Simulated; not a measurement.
Records of electronic-structure calculations.

```cif
data_kcl
_symmetry_space_group_name_H-M 'P 1'
_symmetry_Int_Tables_number 1
_cell_length_a 4.4249
_cell_length_b 4.4249
_cell_length_c 30.0900
_cell_angle_alpha 90.000
_cell_angle_beta 90.000
_cell_angle_gamma 90.000
_cell_volume 589.15
loop_
_atom_site_label
_atom_site_type_symbol
_atom_site_fract_x
_atom_site_fract_y
_atom_site_fract_z
_atom_site_occupancy
Cl1 Cl 0.50000 0.50000 0.21463 1
Cl2 Cl 0.00000 0.00000 0.32193 1
K3 K 0.00000 0.00000 0.21663 1
K4 K 0.50000 0.50000 0.31993 1
_calc_subject 'KCl(001) slab, 2 layers: from the cell to its phonons'
_calc_method 'DFT PBE, scalar-relativistic, plane waves, PAW; PAW set soft_1'
_calc_program 'unnamed code'
_calc_settings_of_one_run 'cutoff 420 eV, 4×4×1 k-mesh, 4×4×1 q-mesh, fixed occupations, PAW set soft 1'
_calc_cost '2 runs, 4.3 min in all on 4 threads of Arm Neoverse V2, shared host (the runs of this entry)'
_calc_notes 'Values taken over the cell’s volume include its vacuum. The program’s warnings: phonon interpolation lacks quadrupole term and symmetry narrowed by fft grid. In a sheet or slab the interpolated bending branch near Γ is rough, since the rotational sum rule isn’t imposed. The starting cell was built on a prototype and not taken from a measurement. These are harmonic frequencies at zero temperature: anharmonic shifts, linewidths and thermal expansion are left out.'
_calc_space_group_within_0p01_a 'P4/nmm'
_calc_area_per_atom '4.89 Å²'
_calc_gap_on_the_k_mesh '4.96 eV'
_calc_highest_optical_mode_at_the_zone_centre_no_lo_to_term '161 cm⁻¹'
_calc_lowest_optical_zone_centre_mode '46.4 cm⁻¹'
_calc_largest_born_charge_third_of_the_trace '-0.940 e'
_calc_lowest_mode_on_the_q_mesh_acoustic_modes_at_gamma_apart '24.0 cm⁻¹'
_calc_highest_frequency_on_the_path_or_at_a_solved_wavevector '188 cm⁻¹'
_calc_zero_point_energy_per_atom '19.6 meV'
_calc_heat_capacity_at_300_k '24.3 J/(mol atoms K)'
_calc_vibrational_entropy_at_300_k '44.8 J/(mol atoms K)'
_calc_imaginary_modes_on_the_4x4x1_q_mesh 'none'
```

[Logs are printed without paths, hosts, clocks, repeated set-up lines and the standing remarks that a program may print on its own settings, such as how far it seeks lower states.]

[Hosts, paths, dates, database ids (printed as entryN), source tags and the programs' standing remarks are cut or masked in the printed files.]
